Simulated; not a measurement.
# A ladder of settings on Zr2CO2 MXene, 4 layers (80 atoms), part 2 of 2

Aim: see how far forces, energy and gap of Zr2CO2 MXene, 4 layers (80 atoms) move when the settings change, and what each change costs. A setting counts as converged where the r.m.s. difference of forces stays under 1 % of the r.m.s. force.

Kohn-Sham DFT, PBE+D4, PAW (set soft_2), plane waves.

The cell: 16 C, 32 Zr and 32 O. The cell is under 6 Å thick along two periodic directions.

So far, gap on the k-mesh (eV): step 8 (the reference in detail) 0.816.

## Step 9: Distances and neighbours

These statistics describe the geometry on which the runs were made.

Normalised to the volume that the atoms fill. g(r), total and by pair (bins of 0.2 Å):

```csv
r (Å),total,O-O,O-Zr,O-C,Zr-Zr,Zr-C,C-C
2.10,2.88,0.00,9.00,0.00,0.00,0.00,0.00
2.30,2.19,0.00,0.09,0.00,0.00,13.50,0.00
2.50,0.24,0.00,0.00,0.00,0.00,1.50,0.00
2.70,0.02,0.11,0.00,0.00,0.00,0.00,0.00
2.90,0.33,0.78,0.00,1.30,0.00,0.00,0.00
3.10,1.28,0.00,0.00,8.00,0.00,0.00,0.00
3.30,3.55,7.95,0.00,0.00,11.00,0.00,13.10
3.50,0.18,0.45,0.00,0.00,0.23,0.00,1.81
3.70,0.34,0.00,1.05,0.00,0.00,0.00,0.00
3.90,0.31,0.00,0.98,0.00,0.00,0.00,0.00
4.10,1.52,0.00,2.29,0.00,0.00,4.97,0.00
4.30,0.52,0.88,1.19,0.00,0.00,0.00,0.00
4.50,0.90,1.31,0.00,4.14,0.17,0.00,0.00
4.70,0.37,0.47,0.00,0.00,1.87,0.00,0.00
4.90,1.03,1.03,2.71,0.00,0.00,0.00,0.00
5.10,0.51,0.67,0.70,0.28,0.82,0.00,0.00
5.30,2.08,0.00,3.52,0.00,0.00,5.95,0.00
5.50,0.44,0.00,0.66,1.41,0.00,0.00,0.00
5.70,0.95,0.00,0.00,5.33,0.66,0.00,0.00
5.90,1.49,3.13,0.00,0.00,4.97,0.00,4.96
6.10,0.52,1.15,0.00,1.16,0.57,0.38,0.00
6.30,0.56,0.00,1.48,0.00,0.00,0.54,0.00
6.50,0.41,1.00,0.26,1.02,0.00,0.00,0.00
6.70,0.82,1.85,0.24,0.00,1.85,0.00,3.69
6.90,1.27,1.77,1.77,0.00,0.82,1.76,0.00
7.10,1.14,0.00,1.69,0.00,0.05,3.73,0.00
7.30,0.94,0.79,0.79,3.49,0.00,0.00,0.00
7.50,0.76,0.74,0.19,1.22,2.20,0.00,0.74
```

Bonds by pair of elements; cutoffs follow the first minimum of g(r), held within bounds set by covalent radii, and pairs that aren't listed don't count as bonded:

```csv
pair A-B,cutoff (Å),bonds,mean length (Å),spread (Å),shortest (Å),B about A,A about B
O-Zr,2.82,96,2.16,0.015,2.12,3,3
Zr-C,2.81,96,2.38,0.015,2.35,3,6
```

How many atoms have how many bonded neighbours:

```csv
element,mean,3,6
C,6,0,16
O,3,32,0
Zr,6,0,32
```

Bond angles, per cent of each kind in bins of 5°:

```csv
angle (°),C-Zr-O,Zr-C-Zr,O-Zr-O,C-Zr-C,Zr-O-Zr
80–85,66.7,0.0,0.0,0.0,0.0
85–90,0.0,38.8,0.0,33.3,0.0
90–95,0.0,41.2,0.0,66.7,0.0
95–100,0.0,0.0,0.0,0.0,0.0
100–105,0.0,0.0,100.0,0.0,100.0
105–110,0.0,0.0,0.0,0.0,0.0
110–115,0.0,0.0,0.0,0.0,0.0
115–120,0.0,0.0,0.0,0.0,0.0
120–125,0.0,0.0,0.0,0.0,0.0
125–130,0.0,0.0,0.0,0.0,0.0
130–135,0.0,0.0,0.0,0.0,0.0
135–140,0.0,0.0,0.0,0.0,0.0
140–145,0.0,0.0,0.0,0.0,0.0
145–150,0.0,0.0,0.0,0.0,0.0
150–155,0.0,0.0,0.0,0.0,0.0
155–160,0.0,0.0,0.0,0.0,0.0
160–165,0.0,0.0,0.0,0.0,0.0
165–170,9.4,0.0,0.0,0.0,0.0
170–175,24.0,0.0,0.0,0.0,0.0
175–180,0.0,20.0,0.0,0.0,0.0
```

Bond angles (no mean is given where the spread exceeds 20°):

```csv
angle,count,mean (°),spread (°)
C-Zr-O,288,-,-
Zr-C-Zr,240,-,-
O-Zr-O,96,103,0.6
C-Zr-C,96,90.3,0.5
Zr-O-Zr,96,103,0.6
```

Counting bonds as in the table, all C atoms have 6, all O atoms have 3 and all Zr atoms have 6 bonded neighbours.

Local excerpt of 16 atoms (numbers count through the whole input) about Zr43, which bears the longest force; x, y, z are measured from there.

```csv
atom,x,y,z,distance (Å),bonds,Löwdin charge (e),Fx,Fy,Fz (eV/Å)
Zr43,0.00,0.00,0.00,0.00,6,1.19,-0.03,-0.18,-1.23
O45,-1.68,0.98,-0.95,2.16,3,-0.65,0.04,0.07,0.80
O50,0.00,-1.94,-0.95,2.16,3,-0.65,0.14,0.03,0.87
O55,1.69,0.98,-0.95,2.18,3,-0.65,-0.01,-0.02,0.81
C41,-1.69,-0.96,1.35,2.37,6,-0.92,0.19,-0.04,-0.05
C51,1.71,-0.97,1.35,2.38,6,-0.92,-0.12,-0.05,-0.14
C56,0.01,1.97,1.35,2.39,6,-0.92,-0.02,-0.09,-0.01
Zr52,1.68,0.98,2.70,3.33,6,1.18,0.31,-0.15,1.11
Zr42,-1.69,0.99,2.70,3.34,6,1.18,-0.21,-0.22,1.06
Zr47,-0.01,-1.94,2.71,3.34,6,1.19,0.07,-0.01,0.88
Zr48,-1.67,2.93,-0.03,3.37,6,1.20,-0.44,-0.03,-0.92
Zr58,1.68,2.92,-0.02,3.37,6,1.19,0.38,0.00,-1.02
Zr53,-3.37,-0.01,-0.01,3.37,6,1.19,-0.01,0.22,-0.92
Zr53,3.38,-0.01,-0.01,3.38,6,1.19,-0.01,0.22,-0.92
Zr58,-1.70,-2.93,-0.02,3.38,6,1.19,0.38,0.00,-1.02
Zr48,1.71,-2.92,-0.03,3.38,6,1.20,-0.44,-0.03,-0.92
```

The column of bonds counts only the pairs O-Zr within 2.82 Å, Zr-C within 2.81 Å; other neighbours, such as metal atoms beside each other in a compound, aren't counted, and periodic images can show an atom twice.

## Step 10: Summary of results

```json
{
 "free energy per atom": "-1952.0558 eV/atom",
 "r.m.s. force component": "0.4165 eV/Å",
 "gap (highest filled to lowest empty level)": "0.8158 eV",
 "potential in mid-vacuum, over the Fermi level": "5.417 eV",
 "wall time of the 5 DFT runs": "21 min"
}
```

In words: Tightening the reference moves its forces by 0.13 % with a cutoff of 600 eV, 0.49 % with cutting off the images along the normal and 0.001 % with the preset high at the same cutoff, within the tolerance. No finished run tests a denser k-mesh on its own, so convergence there is open. Of the other numerical variants, Γ point alone (42 %) lies over 1 %.

Between filled and empty levels lie 0.816 eV on the run's k-points; the mesh holds the band edges only if they fold onto it, so the gap at this level can be narrower or closed, while semilocal functionals tend to narrow gaps against experiment. The potential stands 5.40 eV above the highest filled level over the upper face and 5.44 eV under the lower one, a reading of the ionisation potential at this level on the run's k-points, but a rough one: there is no dipole correction, and the values are taken inside the vacuum, not at the faces. Counting bonds as in the table, all C atoms have 6, all O atoms have 3 and all Zr atoms have 6 bonded neighbours.

Caveats: The geometry was built by rule and isn't relaxed at this level: its force components are 0.42 eV/Å r.m.s.

Wall times in the study that this comes from, which may hold more runs than are used here (PBE+D4, Zr2CO2, 80 atoms), all on 4 threads of Arm Neoverse V1, shared host:

| run | k-mesh | cutoff | runs | wall time |
| --- | --- | --- | --- | --- |
| SCF and DOS | 2×2×1 | 420 eV | 3 | 3.1 to 7.8 min each |
| SCF and DOS | 2×2×1 | 600 eV | 1 | 5.6 min |
| SCF and DOS (altered settings) | 1×1×1 | 420 eV | 1 | 42 s |

[Logs are printed without paths, hosts, clocks, repeated set-up lines and the standing remarks that a program may print on its own settings, such as how far it seeks lower states.]

[Hosts, paths, dates, database ids (printed as entryN), source tags and the programs' standing remarks are cut or masked in the printed files.]
